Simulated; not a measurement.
# Scatterers in a linear Li chain, part 4 of 5

Wanted: T(E), conductance and thermopower of the chain with each of a few defects.

DFT RPBE, plane waves, PAW; relaxation of a chain's period (the session's first sound run).

So far, conductance of the junction (G₀): step 5 (transmission between the leads, 15 atoms, spin none) 0.188. Also channels at the energy nearest the Fermi level, one spin: step 3 (the wire at its relaxed period) 1.

## Step 7: Relaxing the junction

This step: DFT RPBE, plane waves, PAW; relaxation of a junction in a chain, ends held.

System of this step: linear Li chain, OH placed at the side, top site. The cell holds 15 atoms: 13 Li, 1 O and 1 H. Its edges and angles: a = 7.500 Å, b = 7.500 Å, c = 39.375 Å, α = 90.0°, β = 90.0°, γ = 90.0°. Regions: held atoms, 7 atoms (7 Li); free atoms, 8 atoms (6 Li, 1 O and 1 H). Vacuum lies along a and b. The structure's axis is c.

8 atoms at the defect are free to relax, while 7 stay where the perfect chain has them, so that the ends still repeat as a lead.

input.yaml

```yaml
crystal:
  lattice:
    - [7.5, 0.0, 0.0]
    - [0.0, 7.5, 0.0]
    - [0.0, 0.0, 39.3746024153]
  atoms:
    - { symbol: Li, position: [0.5, 0.5, 0.0] }
    - { symbol: Li, position: [0.5, 0.5, 0.076923077] }
    - { symbol: Li, position: [0.5, 0.5, 0.153846154] }
    - { symbol: Li, position: [0.5, 0.5, 0.230769231] }
    - { symbol: Li, position: [0.5, 0.5, 0.307692308] }
    - { symbol: Li, position: [0.5, 0.5, 0.384615385] }
    - { symbol: Li, position: [0.5, 0.5, 0.461538462] }
    - { symbol: Li, position: [0.5, 0.5, 0.538461538] }
    - { symbol: Li, position: [0.5, 0.5, 0.615384615] }
    - { symbol: Li, position: [0.5, 0.5, 0.692307692] }
    - { symbol: Li, position: [0.5, 0.5, 0.769230769] }
    - { symbol: Li, position: [0.5, 0.5, 0.846153846] }
    - { symbol: Li, position: [0.5, 0.5, 0.923076923] }
    - { symbol: O, position: [0.5, 0.750906667, 0.461538462], spin: 0.3 }
    - { symbol: H, position: [0.5, 0.88024, 0.474237002] }
magnetization:
  spin_polarized: true
kpoints:
  mp_grid: { grid: [1, 1, 2] }
scf:
  occupations: { method: fermi_dirac, width: 0.05 }
hamiltonian:
  xc: rpbe
relax:
  constraints: [{ sites: [0, 1, 2, 3, 10, 11, 12] }]
  f_tol: 0.03
  max_steps: 40
```

Started as:

```bash
dft run input.yaml --threads 4 --pin off --max-ram 8192MiB --backend cpu --events-out ev --progress --plain --runs-dir out
```

Numbers of over 12 decimals in the logs are rounded to 6 here.

Log:

```text
Engine: dft, x86_64-unknown-linux-gnu
Pseudopotentials: kind: paw
Pseudopotential: Li, paw, valence charge 3, recommended cutoff 420 eV (normal), Li.paw
Pseudopotential: O, paw, valence charge 6, recommended cutoff 420 eV (normal), O.paw
Pseudopotential: H, paw, valence charge 1, recommended cutoff 420 eV (normal), H.paw
Functional definition: RPBE
  parameter kappa = 0.804
  parameter beta = 0.066725
  exchange = rpbe_x(kappa = kappa, mu = beta*pi^2/3)
  correlation = pbe_c(beta = beta)
Crystal: 15 atoms, lattice volume = 2214.821 Å³
Basis set: ecut = 420 eV, 43347 PW (Γ), exchange–correlation on 108×108×540 points (8 copies of the dense FFT grid, shifted against one another)
Bands: 39, of which v1, the nominal top of the filled ones, is band 23 counted from 1 (22 counted from 0)
Symmetry: 2 space group operations
Space group: Pm (ITA 6), of the structure as read, at distance tolerance 1.3e-4 Å
Magnetic group: BNS 6.18 (UNI 25), of the structure as read, at distance tolerance 1.3e-4 Å
k-points: 2
Non-local potential: Li, projectors of the file, l = 0: 3, l = 1: 2, l = 2: 1
Non-local potential: O, projectors of the file, l = 0: 2, l = 1: 2, l = 2: 1
Non-local potential: H, projectors of the file, l = 0: 2, l = 1: 1
PAW form: soft (Blöchl's): semilocal exchange-correlation on the pseudo side does not see the compensation charge
PAW frozen core: O, regenerated for the run's functional, and the local potential with it (the file was generated under x = pbe(κ = 0.804, μ = 0.219515), c = pbe(β = 0.066725))
PAW one-centre angular grid: Li, 110 points (default); XC on 64 Gauss nodes
PAW one-centre angular grid: O, 110 points (default); XC on 64 Gauss nodes
PAW one-centre angular grid: H, 110 points (default); XC on 64 Gauss nodes
Initial density: superposition of atomic densities (neutral atoms: chi_scale 0, normalization atom)
Starting moments: Σ|m| = 0.3 μB on 1 of 15 sites
Initial wavefunctions: pseudopotential atomic-orbital guess
Functional: x = rpbe, c = pbe(β = 0.066725)
SCF iter   1: F=—  HF=-3248.482126 eV  |F-HF|=—  |Δ(HF+E_count)|=         —  Δρ=1.13e-2 (↑7.94e-3 ↓1.13e-2)  dr2=1.46e1  dr2_m=6.36e-2  M=0.010 μB ∫|m|=0.056 μB  β_m=0.30  ethr=3.10e-3  ⟨swp⟩=18.0  Hψ=1314  notcnv=0
preconditioner: auto → LDOS  [metal: Δε(μ)=0.023 eV  Ē_g=1.947 eV  σ=0.050 eV  W_gap=0.11  n_scr=120 (ndim 8)  ℏωp=2.7 eV  f_vac=0.337  D(μ)=11.14/eV (n_scr^D=30)]
spin=Collinear: LDOS preconditioning applied to the charge; magnetization (m = ρ↑ − ρ↓) channel mixes plain (no charge-response kernel on spin).
SCF iter   2: F=—  HF=-3245.533055 eV  |F-HF|=—  |Δ(HF+E_count)|=    2.95e0  Δρ=5.13e-3 (↑3.20e-3 ↓5.13e-3)  dr2=3.89e0  dr2_m=3.02e-2  M=0.007 μB ∫|m|=0.055 μB  β_m=0.30  ethr=3.10e-3  ⟨swp⟩=3.0  Hψ=370  notcnv=0  defer=8
[...]
relax step  40: F+E_penalty+E_count = -3247.84205687 eV  Δ(F+E_penalty+E_count) = -2.324e-2 eV  max|allowed force component| = 6.193e-2 eV/Å  Δτ_max = 0.1950 Å  (20 SCF iters, accepted)
relax step  41: F+E_penalty+E_count = -3247.86549842 eV  Δ(F+E_penalty+E_count) = -2.344e-2 eV  max|allowed force component| = 4.960e-2 eV/Å  Δτ_max = 0.1953 Å  (16 SCF iters, accepted)
Step failed. What follows is not a result of the run: it is the report of the last solve that finished, which converged after 16 SCF iterations.
Magnetization: -0.0002 μB (22.9999 up, 23.0001 down)
Absolute magnetization: 3.9413 μB (∫|ρ↑−ρ↓|, with the PAW one-centre terms)
Spin contamination: 1.1777 ħ² per cell (⟨S²⟩ above its minimum at these occupations)
Per-site moments (μB) at R_I (Å): [(-0.00241492, 1.249386), (0.00316627, 1.249386), (-0.010760, 1.249386), (0.043083, 1.249386), (-0.014693, 1.275234), (0.0031406, 0.772441), (-0.00200579, 0.785332), (0.000164807, 0.771295), (0.00100865, 1.290072), (0.036956, 1.210374), (-0.028266, 1.210374), (0.000997635, 1.249386), (-0.0022447, 1.249386), (0.000445036, 0.403599), (-0.000153583, 0.403599)]
Free energy (F): -3247.865498 eV
Harris-Foulkes:  -3247.865498 eV  (|F-HF|=1.75e-8)
Internal energy: -3247.797130 eV  (E = F + TS)
E sigma→0 (E₀):  -3247.831314 eV
Entropy (-TS):   -0.068368 eV (-4.558 meV/atom)
Fermi energy:    -2.379144 eV
--- Per-component energies (eV) ---
  E_band       = -1448.267354
  E_kinetic    = 447.786947
  E_local      = -5168.460072  (includes V_loc(G=0)·N_el)
  E_nonlocal   = -384.677641
  E_hartree    = 2056.954886
  E_xc         = -201.660006
  E_vxc        = -255.988485  (∫ρ·V_xc dr)
  E_paw        = -440.181350  (= ΣΔE_a)
  E_vpaw       = -200.833398  (= ΣTr[D̂ρ^β])
  E_aug_tail   = 0.001332  (compensation charges beyond the density's cutoff)
  E_ewald      = 442.459675
  E_core_change = -0.020901  (= ΣΔE_core)
  E_smearing   = -0.068368  (= −TS)
  E_closure    = -0.000000  (closes the sum)
  Σ components = -3247.865498   (vs F -3247.865498, Δ=0.00e0)
--- Forces (eV/Å), atoms counted from 1 ---
  atom   1  Li     0.00000000    -0.00006434     0.00801981
  atom   2  Li    -0.00000000     0.00118931    -0.01579515
  atom   3  Li     0.00000000    -0.01209596     0.03723642
  atom   4  Li     0.00000000     0.03677632     0.13032018
  atom   5  Li    -0.00000000    -0.00213730    -0.00564890
  atom   6  Li    -0.00000000     0.02062881    -0.04959655
  atom   7  Li     0.00000000    -0.00462937     0.02522487
  atom   8  Li    -0.00000000    -0.02076340    -0.02644307
[...]
atom  12  Li     0.00000000    -0.00345001     0.04942630
  atom  13  Li    -0.00000000     0.00062330    -0.01308183
  atom  14  O     -0.00000000    -0.03056628    -0.00479632
  atom  15  H     -0.00000000     0.01258644    -0.04625369
  max |Σ_I F_I| component: 2.98e-5 eV/Å
End of that report.
Error: geometry relaxation did not converge after 40 steps: max|allowed force component| = 4.96e-2 eV/Å (threshold 3.0e-2). Raise `relax.max_steps` over both its present limit and 40, loosen `relax.f_tol`, or start from a geometry closer to equilibrium. Where this run's directory can be resumed (`checkpoint.write`), a resume goes on for up to `relax.max_steps` more
```

It took 4.1 min on 4 threads of AMD EPYC 9R14 (Zen 4), shared host; peak memory 2.6 GiB.

No converged result was reached; the numbers in the log don't describe the system.

The program's message: “Error: geometry relaxation did not converge after 40 steps: max|allowed force component| = 4.96e-2 eV/Å (threshold 3.0e-2). Raise `relax.max_steps` over both its present limit and 40, loosen `relax.f_ …”

## Step 8: Transmission between the leads, 15 atoms, spin collinear

This step: DFT RPBE, plane waves, PAW; transmission of a junction in a chain.

The transmission is computed for this geometry, now with spin, unlike the transmission run before, since moments are present or seeded here.

input.yaml

```yaml
crystal:
  lattice:
    - [7.5, 0.0, 0.0]
    - [0.0, 7.5, 0.0]
    - [0.0, 0.0, 39.3746024153]
  atoms:
    - { symbol: Li, position: [0.5, 0.5, 0.0] }
    - { symbol: Li, position: [0.5, 0.5, 0.0769230878] }
    - { symbol: Li, position: [0.5, 0.5, 0.1538461503] }
    - { symbol: Li, position: [0.5, 0.5, 0.2307692381] }
    - { symbol: Li, position: [0.5, 0.3295552, 0.3094092703] }
    - { symbol: Li, position: [0.5, 0.6930673333, 0.3464253901] }
    - { symbol: Li, position: [0.5, 0.4562509333, 0.3937548076] }
    - { symbol: Li, position: [0.5, 0.6964524, 0.4412893067] }
    - { symbol: Li, position: [0.5, 0.3139488, 0.4729190864] }
    - { symbol: Li, position: [0.5, 0.4533312, 0.6952417376] }
    - { symbol: Li, position: [0.5, 0.5, 0.7692307767] }
    - { symbol: Li, position: [0.5, 0.5, 0.8461538392] }
    - { symbol: Li, position: [0.5, 0.5, 0.923076927] }
    - { symbol: O, position: [0.5, 0.7100948, 0.3938728279], spin: 0.3 }
    - { symbol: H, position: [0.5, 0.8405253333, 0.3943668011] }
magnetization:
  spin_polarized: true
kpoints:
  mp_grid: { grid: [1, 1, 4] }
scf:
  occupations: { method: fermi_dirac, width: 0.05 }
hamiltonian:
  xc: rpbe
output:
  transmission:
    e_range: [-2, 2]
    de: 0.035
    kmesh: [1, 1]
    reduced_basis: true
    leads: [[12, 0]]
  dos: { projected: true, e_range: [-4, 3] }
  write_potential: true
  write_density: true
  volumetric_format: npy
```

Log:

```text
[...]
Crystal: 15 atoms, lattice volume = 2214.821 Å³
Basis set: ecut = 420 eV, 43347 PW (Γ)
Bands: 39, of which v1, the nominal top of the filled ones, is band 23 counted from 1 (22 counted from 0)
Symmetry: 2 space group operations
[...]
k-points: 3 of 4 (time reversal used)
[...]
Starting moments: Σ|m| = 0.3 μB on 1 of 15 sites
[...]
SCF iter   1: F=—  HF=-3251.910904 eV  |F-HF|=—  |Δ(HF+E_count)|=         —  Δρ=1.14e-2 (↑8.16e-3 ↓1.14e-2)  dr2=1.48e1  dr2_m=6.55e-2  M=0.001 μB ∫|m|=0.051 μB  β_m=0.30  ethr=3.10e-3  ⟨swp⟩=19.0  Hψ=2035  notcnv=0
[...]
SCF iter  40: F=-3247.848949 eV  HF=-3247.865358 eV  |F-HF|=1.64e-2  |Δ(HF+E_count)|=   8.34e-3  Δρ=1.02e-4 (↑3.62e-5 ↓1.02e-4)  dr2=1.79e-2  dr2_m=4.75e-5  M=-0.000 μB ∫|m|=3.927 μB  ethr=1.14e-10  ⟨swp⟩=13.7  Hψ=1892  notcnv=0
[...]
iteration 40: the SCF's residuals had fallen too slowly under its mixing. It goes on by minimising its free energy, and can end on another state than longer mixing would; under `scf.algorithm: density_mixing` no SCF does so, but by `scf.convergence.dm_fallback`
SCF iter  41: F=—  HF=-3247.865534 eV  |F-HF|=—  |Δ(HF+E_count)|=   1.76e-4  Δρ=3.42e-5 (↑3.33e-5 ↓3.42e-5)  dr2=1.56e-4  dr2_m=1.04e-6  M=-0.000 μB ∫|m|=3.930 μB  ethr=1.14e-10  ⟨swp⟩=15.7  Hψ=2234  notcnv=0
[...]
SCF iter  45: F=-3247.865554 eV  HF=-3247.865554 eV  |F-HF|=1.76e-9  |Δ(HF+E_count)|=  7.96e-11  Δρ=1.59e-7 (↑1.51e-7 ↓1.59e-7)  dr2=2.50e-9  dr2_m=3.90e-11  M=-0.000 μB ∫|m|=3.929 μB  ethr=5.15e-12  ⟨swp⟩=1.0  Hψ=696  notcnv=0
SCF 1 converged in 45 iterations: F = -3247.865554 eV  dr2 = 2.50e-9
[...]
transmission: 98 of 588 steps passed
transmission: 147 of 588 steps passed
[...]
transmission: 588 of 588 steps passed
[...]
SCF converged after 45 iterations
Magnetization: -0.0002 μB (22.9999 up, 23.0001 down)
Absolute magnetization: 3.9415 μB (∫|ρ↑−ρ↓|, with the PAW one-centre terms)
[...]
Per-site moments (μB) at R_I (Å): [(-0.00241512, 1.249386), (0.0031633, 1.249386), (-0.010756, 1.249386), (0.043095, 1.249387), (-0.014690, 1.275234), (0.00314051, 0.772441), (-0.00200369, 0.785332), (0.000164269, 0.771295), (0.00101216, 1.290072), (0.036958, 1.210374), (-0.028267, 1.210374), (0.000993688, 1.249386), (-0.00224221, 1.249386), (0.000445345, 0.403599), (-0.000153602, 0.403599)]
Free energy (F): -3247.865554 eV
[...]
Internal energy: -3247.797189 eV  (E = F + TS)
E sigma→0 (E₀):  -3247.831372 eV
Entropy (-TS):   -0.068365 eV (-4.558 meV/atom)
Fermi energy:    -2.379171 eV
[...]
--- Band table (eV; the first three rows and the last of 6) ---
  k-point 0 ↑: bands = [... 19 lower, -3.1609, -3.0435, -2.9069, -2.8349, -1.8664, -1.6884, -1.4818, -1.3062, ... 12 higher]
  k-point 1 ↑: bands = [... 19 lower, -3.1605, -3.0443, -2.9054, -2.8359, -1.8625, -1.7014, -1.4568, -1.3228, ... 12 higher]
  k-point 2 ↑: bands = [... 19 lower, -3.1601, -3.0452, -2.9039, -2.8369, -1.8581, -1.7137, -1.4246, -1.3483, ... 12 higher]
  k-point 2 ↓: bands = [... 19 lower, -3.1848, -3.0893, -2.9450, -2.3985, -2.3595, -1.7059, -1.4577, -1.3443, ... 12 higher]
--- Transmission ---
  basis      : 497 plane waves across, 49 finite elements along
  points     : 1, standing for a mesh of 1 x 1
  unconverged: the k-mesh may be too coarse, since an axis without vacuum has one point: set a kmesh with more there, and mesh_tolerance
[...]
filled         : 47.9 meV under the level at which it is neutral
    channels       : 1.000000e0 up, 1.000000e0 down
[...]
junction   : crystal 0 to crystal 0, 1.51 to 37.86 Å
    transmission   : 4.786706e-7 up, 5.704931e-1 down
    error estimate : 2.497938e-11 up, 7.392248e-5 down from the reduction of the transverse basis, at the most 7.392248e-5 at -0.005000 eV
    conductance    : 1.0389e13 S/m² at 300 K (1.0453e13 on every other energy)
[...]
resistance     : 8.1735e-2 Ω µm² beyond half of each lead's own
```

Run time: 1.7 min. Hardware: 4 threads; peak memory 2.6 GiB; 6.1 min of CPU time.

Numbers from this step:

```
energy at zero smearing                                       : -3247.8314 eV
absolute moment                                               : 3.942 μB
transmission at the energy nearest the Fermi level, spin up   : 4.79e-7
transmission at the energy nearest the Fermi level, spin down : 0.5705
channels at the energy nearest the Fermi level, spin up       : 1
channels at the energy nearest the Fermi level, spin down     : 1
step of the lead's Hamiltonian                                : 30 meV
conductance of the junction                                   : 0.07542 G₀
```

Table of transmission by energy, zero at the Fermi level:

```
energy (eV)  spin up  spin down
     -2.000        0          0
     -1.895        0          0
     -1.790        0          0
     -1.685        0          0
     -1.615        0          0
     -1.510        0          0
     -1.405        0          0
     -1.300        0          0
     -1.195        0          0
     -1.090        0          0
     -0.985        0          0
     -0.915        0          0
     -0.810        0          0
     -0.705        0     6.8e-4
     -0.600   8.8e-5     5.0e-6
     -0.495  0.00187     1.2e-6
     -0.390   6.6e-6     1.2e-6
     -0.285   1.0e-6     2.8e-6
     -0.215   5.6e-7     8.2e-6
     -0.110   4.0e-7     1.4e-4
     -0.005   4.8e-7      0.570
      0.100   8.5e-7     5.3e-4
      0.205   2.2e-6     7.2e-5
      0.310   9.4e-6     4.0e-5
      0.415   7.7e-5     4.5e-5
      0.485   6.5e-4     6.9e-5
      0.590   0.0166     2.1e-4
      0.695   0.0161    0.00153
      0.800   0.0471     0.0418
      0.905   0.0463     0.0424
      1.010    0.333      0.318
      1.045   0.0821      0.794
      1.115   0.0138     0.0528
      1.185  0.00116     7.2e-6
      1.290   0.0571     0.0315
      1.325    0.101    0.00661
      1.395   3.4e-4     4.7e-4
      1.500        0          0
      1.605        0          0
      1.710        0          0
      1.815        0     8.7e-5
      1.885  0.00131    0.00662
```

The open channels of the lead by energy, zero at the Fermi level:

```
energy (eV)  spin up  spin down
      -2.00        0          0
      -1.90        0          0
      -1.79        0          0
      -1.69        0          0
      -1.58        0          0
      -1.48        0          0
      -1.37        0          0
      -1.23        0          0
      -1.12        0          0
      -1.02        0          0
      -0.92        0          0
      -0.81        0          0
      -0.70        0          1
      -0.60        1          1
      -0.49        1          1
      -0.39        1          1
      -0.28        1          1
      -0.18        1          1
      -0.07        1          1
      -0.01        1          1
       0.07        1          1
       0.17        1          1
       0.28        1          1
       0.38        1          1
       0.48        1          1
       0.59        1          1
       0.69        1          1
       0.80        1          1
       0.91        1          1
       1.01        1          1
       1.11        1          1
       1.22        1          1
       1.36        1          1
       1.47        1          0
       1.57        0          0
       1.68        0          0
       1.78        0          0
       1.89        2          2
       1.99        2          2
```

Projected DOS an atom over height of the atomic layer and energy from the Fermi level. Layers: Li Li Li Li Li Li LiO Li Li Li Li Li Li (hydrogen named only where alone); broadened by a Gaussian of 0.15 eV, since few k-points sample the long cell.

Ten even steps from '0' (0.00 states/eV) to '9' (1.76 states/eV), each cell a mean:
```
1111321001222
2221111012421
4321001023423
3342001012224
1122000001011
0004000007020
0004000007020
3242100005423
9893310246989
7766620492676
1113831360000
0000310110000
0000000000000
0000000000000
0000000000000
0000000000000
0000000000000
0000000000000
0000000000000
0000000000000
0000000000000
0000000000000
```
Columns: height of the atomic layer (Å) from 0 to 36.3 (not evenly spaced); rows upwards: energy from the Fermi level (eV) from -3.98 to 1.47.

The conductance is 0.0754 G₀, with 1 spin-up and 1 spin-down channels open in the lead; the transmission at the nearest energy alone would give 0.285 G₀, so T(E) varies within the thermal window. At its weakest place the cell's atoms lie 8.82 Å apart, against 3.03 Å in the perfect wire: the wire is cut there, and this is tunnelling through vacuum. The lead's Hamiltonian steps by 30.0 meV, which the program calls too much for a lead. The largest term of the program's error estimate is 50 %.

(Continued in part 5 of 5.)

[Logs are printed without paths, hosts, clocks, repeated set-up lines and the standing remarks that a program may print on its own settings, such as how far it seeks lower states.]

[Hosts, paths, dates, database ids (printed as entryN), source tags and the programs' standing remarks are cut or masked in the printed files.]
